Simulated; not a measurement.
# KMgF3 (001), MgF2 faces on Al(100): work function and capacitance

Aim: how a film of KMgF3 (001), MgF2 faces changes the work function of Al(100), and how thick it looks to a field.

Main program and level: unnamed code; plane-wave DFT, r2SCAN-D4, built-in PAW, in the first sound run; inputs show where later runs differ.

### 1. Starting point

The cell holds 8 atoms: 8 Al. Its edges and angles: a = 3.990 Å, b = 3.990 Å, c = 24.148 Å, α = 90.0°, β = 90.0°, γ = 90.0°. Vacuum lies along c.

### 2. The bare metal

The metal alone, strained to the film's lattice, gives the work function from which the change is counted. The dipole correction removes the false field that a one-sided slab makes across the periodic vacuum, so each face gets a flat vacuum level of its own.

Contents of input.yaml:

```yaml
crystal:
  lattice:
    - [3.99, 0.0, 0.0]
    - [0.0, 3.99, 0.0]
    - [0.0, 0.0, 24.1479734636]
  atoms:
    - { symbol: Al, position: [0.0, 0.5, 0.3727020826] }
    - { symbol: Al, position: [0.5, 0.0, 0.3727020826] }
    - { symbol: Al, position: [0.0, 0.0, 0.4575673609] }
    - { symbol: Al, position: [0.5, 0.5, 0.4575673609] }
    - { symbol: Al, position: [0.0, 0.5, 0.5424326391] }
    - { symbol: Al, position: [0.5, 0.0, 0.5424326391] }
    - { symbol: Al, position: [0.0, 0.0, 0.6272979174] }
    - { symbol: Al, position: [0.5, 0.5, 0.6272979174] }
kpoints:
  mp_grid: { grid: [8, 8, 1] }
hamiltonian:
  xc: r2scan
  dispersion: d4
scf:
  occupations: { method: fermi_dirac, width: 0.1 }
  convergence: { dr2_threshold: 1.0e-09 }
efield:
  axis: 3
  dipole_correction: true
  ramp_position: 0.97
  ramp_width: 0.06
relax:
  f_tol: 0.01
  max_steps: 90
  constraints: [{ sites: [0, 1, 2, 3] }]
output:
  write_potential: true
  write_density: true
  volumetric_format: npy
```

Run with:

```bash
$ dft run input.yaml --threads 4 --pin off --max-ram 12288MiB --backend cpu --events-out ev --progress --plain --runs-dir out
```

Numbers of over 12 decimals in the logs are rounded to 6 here.

What it wrote:

```text
Engine: dft, aarch64-unknown-linux-gnu
Pseudopotentials: kind: paw
Pseudopotential: Al, paw, valence charge 3, recommended cutoff 500 eV (meta_gga), Al.paw
Functional definition: r2SCAN
  parameter k0 = 0.174
  parameter k1 = 0.065
  parameter a1 = 4.9479
  exchange = r2scan_x(k0 = k0, k1 = k1, a1 = a1)
  correlation = r2scan_c
Crystal: 8 atoms, lattice volume = 384.438 Å³
Basis set: ecut = 500 eV, 9745 PW (Γ), exchange–correlation on 120×120×720 points (64 copies of the dense FFT grid, shifted against one another)
Bands: 20, of which v1, the nominal top of the filled ones, is band 12 counted from 1 (11 counted from 0)
Symmetry: 16 space group operations
k-points: 15 of 64
Non-local potential: Al, projectors of the file, l = 0: 2, l = 1: 2, l = 2: 1
PAW form: soft (Blöchl's): semilocal exchange-correlation on the pseudo side does not see the compensation charge
PAW frozen core: Al, regenerated for the run's functional (the file was generated under x = pbe(κ = 0.804, μ = 0.219515), c = pbe(β = 0.066725))
PAW one-centre angular grid: Al, 302 points (default); XC on 160 Gauss nodes
Initial density: superposition of atomic densities (neutral atoms: chi_scale 0, normalization atom), corrected by the library's trained network
Initial wavefunctions: pseudopotential atomic-orbital guess
Functional: x = r2scan, c = r2scan; τ floored in thin density (d = 2e-4 eV/Å³)
SCF iter   1: F=—  HF=-4321.814492 eV  |F-HF|=—  |Δ(HF+E_count)|=         —  Δρ=2.29e-3  dr2=5.07e-2  dr2_τ=2.88e-2  ethr=1.77e-3  p=0.000 e·Å  D=1.41e-14 V/Å  ΔV_dip=-0.00 eV  dr2_dipole=2.24e-7  V_vac-E_F(+/−)=4.19/4.19 eV  ⟨swp⟩=8.6  Hψ=2124  notcnv=0
efield: sawtooth ramp at fractional position 0.9700 (set: `efield.ramp_position`, or a place that a band, a saddle search or an elastic batch's reference lends), width 0.0600; the density the first Hamiltonian is built on has a dipole p = 0.000 e·Å; the dipole correction subtracts the counter field D = 1.41e-14 V/Å, which shifts the + side's vacuum level by -0.00 eV against the − side's; the planar-averaged density in the ramp window peaks in size at 3.6e-6 e/Å³
preconditioner: auto → LDOS  [metal: Δε(μ)=0.276 eV  Ē_g=6.602 eV  σ=0.100 eV  W_gap=0.45  n_scr=32 (ndim 8)  ℏωp=9.3 eV  f_vac=0.538  D(μ)=3.06/eV (n_scr^D=8)  β→1.0]
SCF iter   2: F=—  HF=-4321.861930 eV  |F-HF|=—  |Δ(HF+E_count)|=   4.74e-2  Δρ=6.56e-4  dr2=1.50e-3  dr2_τ=1.23e-5  ethr=2.11e-4  p=0.000 e·Å  D=1.62e-5 V/Å  ΔV_dip=-0.00 eV  dr2_dipole=3.15e-7  V_vac-E_F(+/−)=4.33/4.33 eV  ⟨swp⟩=2.7  Hψ=714  notcnv=0
SCF iter   3: F=—  HF=-4321.862289 eV  |F-HF|=—  |Δ(HF+E_count)|=   3.58e-4  Δρ=1.13e-4  dr2=9.68e-5  dr2_τ=3.82e-7  ethr=6.23e-6  p=-0.000 e·Å  D=-2.39e-6 V/Å  ΔV_dip=0.00 eV  dr2_dipole=2.60e-7  V_vac-E_F(+/−)=4.35/4.35 eV  ⟨swp⟩=2.1  Hψ=515  notcnv=0
SCF iter   4: F=—  HF=-4321.862333 eV  |F-HF|=—  |Δ(HF+E_count)|=   4.44e-5  Δρ=3.31e-5  dr2=1.15e-5  dr2_τ=3.56e-8  ethr=4.03e-7  p=-0.000 e·Å  D=-2.65e-6 V/Å  ΔV_dip=0.00 eV  dr2_dipole=8.37e-9  V_vac-E_F(+/−)=4.34/4.34 eV  ⟨swp⟩=2.1  Hψ=477  notcnv=0
SCF iter   5: F=—  HF=-4321.862334 eV  |F-HF|=—  |Δ(HF+E_count)|=   1.40e-6  Δρ=9.87e-6  dr2=4.54e-7  dr2_τ=1.92e-9  ethr=4.79e-8  p=0.000 e·Å  D=2.40e-6 V/Å  ΔV_dip=-0.00 eV  dr2_dipole=2.25e-10  V_vac-E_F(+/−)=4.35/4.35 eV  ⟨swp⟩=2.1  Hψ=479  notcnv=0
SCF iter   6: F=—  HF=-4321.862329 eV  |F-HF|=—  |Δ(HF+E_count)|=   5.12e-6  Δρ=2.52e-6  dr2=4.38e-8  dr2_τ=1.29e-10  ethr=1.89e-9  p=-0.000 e·Å  D=-9.61e-7 V/Å  ΔV_dip=0.00 eV  dr2_dipole=2.39e-10  V_vac-E_F(+/−)=4.35/4.35 eV  ⟨swp⟩=2.4  Hψ=556  notcnv=0
SCF iter   7: F=—  HF=-4321.862329 eV  |F-HF|=—  |Δ(HF+E_count)|=   4.22e-8  Δρ=4.43e-7  dr2=3.46e-9  dr2_τ=8.07e-12  ethr=1.82e-10  p=0.000 e·Å  D=6.06e-7 V/Å  ΔV_dip=-0.00 eV  dr2_dipole=1.59e-10  V_vac-E_F(+/−)=4.35/4.35 eV  ⟨swp⟩=2.1  Hψ=479  notcnv=0
SCF iter   8: F=-4321.862329 eV  HF=-4321.862329 eV  |F-HF|=1.69e-10  |Δ(HF+E_count)|=  6.43e-10  Δρ=1.22e-7  dr2=8.07e-11  dr2_τ=3.54e-13  ethr=4.17e-12  p=-0.000 e·Å  D=-7.20e-8 V/Å  ΔV_dip=0.00 eV  dr2_dipole=1.32e-12  V_vac-E_F(+/−)=4.35/4.35 eV  ⟨swp⟩=8.7  Hψ=1782  notcnv=0
SCF 1 converged in 8 iterations: F = -4321.862329 eV  dr2 = 8.07e-11
  greatest PAW one-centre occupation: 0.469 electrons in one spin orbital (limit 2), on the Al atom at site 7 (counted from 0), in its partial waves of l = 0
relax step   1: F+E_penalty+E_count = -4321.86232937 eV  Δ(F+E_penalty+E_count) = +0.000e0 eV  max|allowed force component| = 1.400e-1 eV/Å  Δτ_max = 0.0000 Å  (8 SCF iters, accepted)
Initial density: handed on by an earlier stage of this run
Initial wavefunctions: those handed on with the density
iter 1 solved again at ethr=3.80e-4 eV; its pass at ethr=3.10e-3 eV (dr2=9.12e-2 eV) is discarded
SCF iter   1: F=—  HF=-4321.851084 eV  |F-HF|=—  |Δ(HF+E_count)|=         —  Δρ=1.95e-3  dr2=9.63e-2  dr2_τ=1.74e-3  ethr=3.80e-4  p=-0.000 e·Å  D=-7.36e-8 V/Å  ΔV_dip=0.00 eV  dr2_dipole=1.40e-2  V_vac-E_F(+/−)=4.35/4.35 eV  ⟨swp⟩=1.2  Hψ=1733  notcnv=0
efield: sawtooth ramp at fractional position 0.9700 (set: `efield.ramp_position`, or a place that a band, a saddle search or an elastic batch's reference lends), width 0.0600; the density the first Hamiltonian is built on has a dipole p = -0.000 e·Å; the dipole correction subtracts the counter field D = -7.36e-8 V/Å, which shifts the + side's vacuum level by +0.00 eV against the − side's; the planar-averaged density in the ramp window peaks in size at 1.2e-7 e/Å³
preconditioner: auto → LDOS  [metal: Δε(μ)=0.132 eV  Ē_g=6.661 eV  σ=0.100 eV  W_gap=0.30  n_scr=32 (ndim 8)  ℏωp=9.3 eV  f_vac=0.544  D(μ)=2.67/eV (n_scr^D=8)  β→1.0]
SCF iter   2: F=—  HF=-4321.866768 eV  |F-HF|=—  |Δ(HF+E_count)|=   1.57e-2  Δρ=7.43e-4  dr2=1.27e-2  dr2_τ=3.99e-5  ethr=3.80e-4  p=0.011 e·Å  D=5.08e-3 V/Å  ΔV_dip=-0.12 eV  dr2_dipole=1.34e-5  V_vac-E_F(+/−)=4.26/4.39 eV  ⟨swp⟩=2.3  Hψ=484  notcnv=0
SCF iter   3: F=—  HF=-4321.864939 eV  |F-HF|=—  |Δ(HF+E_count)|=   1.83e-3  Δρ=2.61e-4  dr2=1.57e-3  dr2_τ=6.36e-6  ethr=5.29e-5  p=0.000 e·Å  D=7.52e-6 V/Å  ΔV_dip=-0.00 eV  dr2_dipole=5.79e-5  V_vac-E_F(+/−)=4.37/4.37 eV  ⟨swp⟩=2.1  Hψ=452  notcnv=0
SCF iter   4: F=—  HF=-4321.864804 eV  |F-HF|=—  |Δ(HF+E_count)|=   1.35e-4  Δρ=5.65e-5  dr2=2.33e-5  dr2_τ=1.57e-7  ethr=6.53e-6  p=-0.000 e·Å  D=-1.69e-4 V/Å  ΔV_dip=0.00 eV  dr2_dipole=1.24e-7  V_vac-E_F(+/−)=4.38/4.38 eV  ⟨swp⟩=2.2  Hψ=441  notcnv=0
[...]
preconditioner: auto → LDOS  [metal: Δε(μ)=0.028 eV  Ē_g=6.619 eV  σ=0.100 eV  W_gap=0.07  n_scr=32 (ndim 8)  ℏωp=9.3 eV  f_vac=0.539  D(μ)=2.89/eV (n_scr^D=8)  β→1.0]
SCF iter   2: F=—  HF=-4321.876788 eV  |F-HF|=—  |Δ(HF+E_count)|=   2.65e-3  Δρ=3.07e-4  dr2=7.29e-3  dr2_τ=7.15e-6  ethr=5.80e-5  p=-0.001 e·Å  D=-5.04e-4 V/Å  ΔV_dip=0.01 eV  dr2_dipole=2.03e-3  V_vac-E_F(+/−)=4.38/4.37 eV  ⟨swp⟩=2.4  Hψ=673  notcnv=0
SCF iter   3: F=—  HF=-4321.876395 eV  |F-HF|=—  |Δ(HF+E_count)|=   3.93e-4  Δρ=7.97e-5  dr2=1.11e-4  dr2_τ=8.50e-7  ethr=3.04e-5  p=-0.001 e·Å  D=-3.53e-4 V/Å  ΔV_dip=0.01 eV  dr2_dipole=2.89e-5  V_vac-E_F(+/−)=4.37/4.37 eV  ⟨swp⟩=1.2  Hψ=303  notcnv=0
SCF iter   4: F=—  HF=-4321.876426 eV  |F-HF|=—  |Δ(HF+E_count)|=   3.17e-5  Δρ=2.08e-5  dr2=9.89e-6  dr2_τ=1.29e-8  ethr=4.64e-7  p=-0.001 e·Å  D=-3.27e-4 V/Å  ΔV_dip=0.01 eV  dr2_dipole=8.00e-7  V_vac-E_F(+/−)=4.37/4.36 eV  ⟨swp⟩=2.1  Hψ=447  notcnv=0
SCF iter   5: F=—  HF=-4321.876428 eV  |F-HF|=—  |Δ(HF+E_count)|=   1.49e-6  Δρ=4.98e-6  dr2=2.14e-7  dr2_τ=1.35e-9  ethr=4.12e-8  p=-0.001 e·Å  D=-3.72e-4 V/Å  ΔV_dip=0.01 eV  dr2_dipole=3.96e-8  V_vac-E_F(+/−)=4.37/4.36 eV  ⟨swp⟩=2.4  Hψ=443  notcnv=0
SCF iter   6: F=—  HF=-4321.876419 eV  |F-HF|=—  |Δ(HF+E_count)|=   8.41e-6  Δρ=1.92e-6  dr2=6.50e-8  dr2_τ=1.15e-10  ethr=8.93e-10  p=-0.001 e·Å  D=-3.58e-4 V/Å  ΔV_dip=0.01 eV  dr2_dipole=2.59e-9  V_vac-E_F(+/−)=4.37/4.36 eV  ⟨swp⟩=2.4  Hψ=538  notcnv=0
SCF iter   7: F=—  HF=-4321.876419 eV  |F-HF|=—  |Δ(HF+E_count)|=   1.44e-8  Δρ=5.18e-7  dr2=3.12e-9  dr2_τ=9.95e-12  ethr=2.71e-10  p=-0.001 e·Å  D=-3.60e-4 V/Å  ΔV_dip=0.01 eV  dr2_dipole=1.76e-10  V_vac-E_F(+/−)=4.37/4.36 eV  ⟨swp⟩=2.4  Hψ=465  notcnv=0
SCF iter   8: F=-4321.876419 eV  HF=-4321.876419 eV  |F-HF|=8.37e-11  |Δ(HF+E_count)|=   1.41e-9  Δρ=1.30e-7  dr2=2.76e-10  dr2_τ=5.00e-13  ethr=4.17e-12  p=-0.001 e·Å  D=-3.59e-4 V/Å  ΔV_dip=0.01 eV  dr2_dipole=4.60e-14  V_vac-E_F(+/−)=4.37/4.36 eV  ⟨swp⟩=8.8  Hψ=1797  notcnv=0
SCF 3 converged in 8 iterations: F = -4321.876419 eV  dr2 = 2.76e-10
relax step   3: F+E_penalty+E_count = -4321.87641950 eV  Δ(F+E_penalty+E_count) = -1.159e-2 eV  max|allowed force component| = 5.896e-3 eV/Å  Δτ_max = 0.0654 Å  (8 SCF iters, accepted)
NSCF: frozen V_eff on 15 k-points
the band table was solved once a step of the walk had ended and its energy, with any forces and stress, was formed, with the checks that follow a solve (2200 applications of the Hamiltonian). They found nothing against the state; the energy, forces and stress were not computed again (output.eigenvalues in the input reference)
iter 1 solved again at ethr=1.15e-12 eV; its pass at ethr=3.10e-3 eV (dr2=2.77e-10 eV) is discarded
SCF iter   1: F=—  HF=-4321.876419 eV  |F-HF|=—  |Δ(HF+E_count)|=         —  Δρ=1.30e-7  dr2=2.76e-10  dr2_τ=5.00e-13  ethr=1.15e-12  p=-0.001 e·Å  D=-3.59e-4 V/Å  ΔV_dip=0.01 eV  dr2_dipole=4.63e-14  V_vac-E_F(+/−)=4.37/4.36 eV  ⟨swp⟩=2.8  Hψ=2036  notcnv=0
efield: sawtooth ramp at fractional position 0.9700 (kept from the solve that this one continues, or follows in the run), width 0.0600; the density the first Hamiltonian is built on has a dipole p = -0.001 e·Å; the dipole correction subtracts the counter field D = -3.59e-4 V/Å, which shifts the + side's vacuum level by +0.01 eV against the − side's; the planar-averaged density in the ramp window peaks in size at 1.8e-8 e/Å³
preconditioner: auto → LDOS  [metal: Δε(μ)=0.032 eV  Ē_g=6.618 eV  σ=0.100 eV  W_gap=0.08  n_scr=32 (ndim 8)  ℏωp=9.3 eV  f_vac=0.539  D(μ)=2.88/eV (n_scr^D=8)  β→1.0]
SCF iter   2: F=-4321.876419 eV  HF=-4321.876419 eV  |F-HF|=2.64e-11  |Δ(HF+E_count)|=  8.19e-12  Δρ=7.04e-8  dr2=1.44e-10  dr2_τ=3.79e-13  ethr=1.15e-12  p=-0.001 e·Å  D=-3.59e-4 V/Å  ΔV_dip=0.01 eV  dr2_dipole=1.01e-11  V_vac-E_F(+/−)=4.37/4.36 eV  ⟨swp⟩=7.9  Hψ=1560  notcnv=0
SCF 4 converged in 2 iterations: F = -4321.876419 eV  dr2 = 1.44e-10
NSCF: frozen V_eff on 15 k-points
the band table was solved once a step of the walk had ended and its energy, with any forces and stress, was formed, with the checks that follow a solve (2083 applications of the Hamiltonian). They found nothing against the state; the energy, forces and stress were not computed again (output.eigenvalues in the input reference)
WARN: The output density's exchange-correlation potential varies sharply where the density is thin. Do not read a vacuum level from v_tot or v_xc, or from such a field of the output density. On a cell that repeats whose density bears no net charge and no dipole along the vacuum's axis use v_es (v_loc + v_h of the components); under efield.dipole_correction with no amplitude use v_es + v_field, which holds any externa [...]
SCF converged after 2 iterations
Free energy (F): -4321.876419 eV
Harris-Foulkes:  -4321.876419 eV  (|F-HF|=2.64e-11)
Internal energy: -4321.783524 eV  (E = F + TS)
E sigma→0 (E₀):  -4321.829972 eV
Entropy (-TS):   -0.092895 eV (-11.612 meV/atom)
Fermi energy:    -0.107135 eV
Dipole field:    D = -0.000356 V/Å  (p = -0.000756 e·Å, saw-weighted, corrected)
Work function:   Φ+ = 4.3701 eV   Φ− = 4.3615 eV
Levels:          The Fermi level and band energies are counted from a zero that moves with the ramp; work functions are not
--- Per-component energies (eV) ---
  E_band       = -107.194790
  E_kinetic    = 176.610213
  E_local      = -5740.074027  (includes V_loc(G=0)·N_el)
  E_nonlocal   = 78.500902
  E_hartree    = 2818.573414
  E_xc         = -288.578543
  E_vxc        = -242.048028  (∫ρ·V_xc dr)
  E_paw        = -3784.576736  (= ΣΔE_a)
  E_vpaw       = -27.039655  (= ΣTr[D̂ρ^β])
  E_aug_tail   = -0.000006  (compensation charges beyond the density's cutoff)
  E_vtau       = 9.709284  (kinetic-family band-sum trace: ∫τ·v_τ [+ j·A + Jᵃ·Aᵃ] dr)
  E_efield     = 0.000000  (sawtooth field / dipole correction)
  E_vefield    = -0.000278  (∫n·V_field dr)
  E_ewald      = 2418.907505
  E_disp       = -0.665383  (pairwise vdW)
  E_core_change = -0.480864  (= ΣΔE_core)
  E_smearing   = -0.092895  (= −TS)
  E_closure    = 0.000000  (closes the sum)
  Σ components = -4321.876419   (vs F -4321.876419, Δ=0.00e0)
--- Forces (eV/Å), atoms counted from 1 ---
  atom   1  Al     0.00000000     0.00000000     0.09005551
  atom   2  Al     0.00000000    -0.00000000     0.09005551
  atom   3  Al    -0.00000000    -0.00000000    -0.10044810
  atom   4  Al    -0.00000000    -0.00000000    -0.10044810
  atom   5  Al    -0.00000000     0.00000000     0.00589036
  atom   6  Al    -0.00000000     0.00000000     0.00589036
  atom   7  Al     0.00000000    -0.00000000     0.00450420
  atom   8  Al     0.00000000    -0.00000000     0.00450420
  max |Σ_I F_I| component: 3.92e-6 eV/Å
--- Band table (eV; the first three rows and the last of 15) ---
  k-point 0: bands = [... 8 lower, -1.3578, -1.1873, -1.1477, 0.4093, 0.4514, 0.7566, 0.7566, 1.3960, ... 4 higher]
  k-point 1: bands = [... 8 lower, -1.2162, -0.9769, -0.7052, 0.4133, 0.8946, 0.8980, 1.5295, 1.9898, ... 4 higher]
  k-point 2: bands = [... 8 lower, -1.7785, -0.7915, -0.6186, 0.6584, 1.0232, 1.3220, 1.8966, 2.3357, ... 4 higher]
  k-point 14: bands = [... 8 lower, -3.0494, -3.0494, -3.0389, -3.0389, -0.0346, -0.0346, -0.0256, -0.0256, ... 4 higher]
--- Relaxed structure (3 steps of the walk, 3 accepted, 0 SCFs on fresh bases) ---
  F+E_penalty+E_count = -4321.87641950 eV   max|allowed force component| = 5.896e-3 eV/Å
  atoms:
    - { symbol: Al, position: [0.0, 0.5, 0.372702] }
    - { symbol: Al, position: [0.5, 0.0, 0.372702] }
    - { symbol: Al, position: [0.0, 0.0, 0.457567] }
    - { symbol: Al, position: [0.5, 0.5, 0.457567] }
    - { symbol: Al, position: [0, 0.5, 0.540444] }
    - { symbol: Al, position: [0.5, 0, 0.540444] }
    - { symbol: Al, position: [0, 0, 0.623881] }
    - { symbol: Al, position: [0.5, 0.5, 0.623881] }
```

Wall time 26 s (4 threads of Arm Neoverse V1, shared host); peak memory 1.2 GiB; 1.7 min of CPU time.

Step by step:

```
step  energy less that of the first step (eV)  largest force component (eV/Å)
   1                                   0.0000                          0.1400
   2                                  -0.0025                          0.1334
   3                                  -0.0141                          0.0059
```

The run keeps the 16 symmetry operations that it works with, so distortions that break them were not tested.

The atoms that moved most (Å):

```
atom     dx     dy      dz  length
 Al7  0.000  0.000  -0.083   0.083
 Al8  0.000  0.000  -0.083   0.083
 Al5  0.000  0.000  -0.048   0.048
 Al6  0.000  0.000  -0.048   0.048
```

This step gave:

- energy at zero smearing: -4321.8300 eV
- work function, upper face: 4.370 eV
- dipole along the normal: -7.56e-4 e·Å

Running mean over 2.049 and then 3.99 Å of the planar mean; the ramp of the sawtooth is left out. The electron's electrostatic potential energy less the Fermi level by z:

z (Å), electron's electrostatic potential energy less the Fermi level (eV) and a bar from the least value:
```
      3.0       4.36 ##############################
      3.5       4.36 ##############################
      4.0       4.36 ##############################
      4.5       4.34 ##############################
      5.0       4.28 ##############################
      5.5       4.09 #############################
      6.0       3.62 ############################
      6.5       2.86 #########################
      7.0       1.85 ######################
      7.5       0.74 ##################
      8.0      -0.38 ###############
      8.5      -1.50 ###########
      9.0      -2.58 #######
      9.5      -3.53 ####
     10.0      -4.22 ##
     10.5      -4.61 #
     11.0      -4.75 
     11.5      -4.79 
     12.0      -4.82 
     12.5      -4.83 
     13.0      -4.81 
     13.5      -4.70 
     14.0      -4.35 ##
     14.5      -3.70 ####
     15.0      -2.78 #######
     15.5      -1.70 ##########
     16.0      -0.56 ##############
     16.5       0.58 ##################
     17.0       1.70 #####################
     17.5       2.74 #########################
     18.0       3.55 ###########################
     18.5       4.05 #############################
     19.0       4.27 ##############################
     19.5       4.34 ##############################
     20.0       4.36 ##############################
     20.5       4.37 ##############################
     21.0       4.37 ##############################
```

The relaxation took 3 steps and lowered the energy by 0.014 eV; the largest force on the free atoms ends at 0.0059 eV/Å.

The work function of the upper face is 4.37 eV.

(Continued in part 2 of 5.)

[Logs are printed without paths, hosts, clocks, repeated set-up lines and the standing remarks that a program may print on its own settings, such as how far it seeks lower states.]

[Hosts, paths, dates, database ids (printed as entryN), source tags and the programs' standing remarks are cut or masked in the printed files.]

[Maps of the electrostatic potential energy from the program leave out the sawtooth potential of an applied field or a dipole correction, so their vacuum need not be flat; planar profiles and work functions include it.]
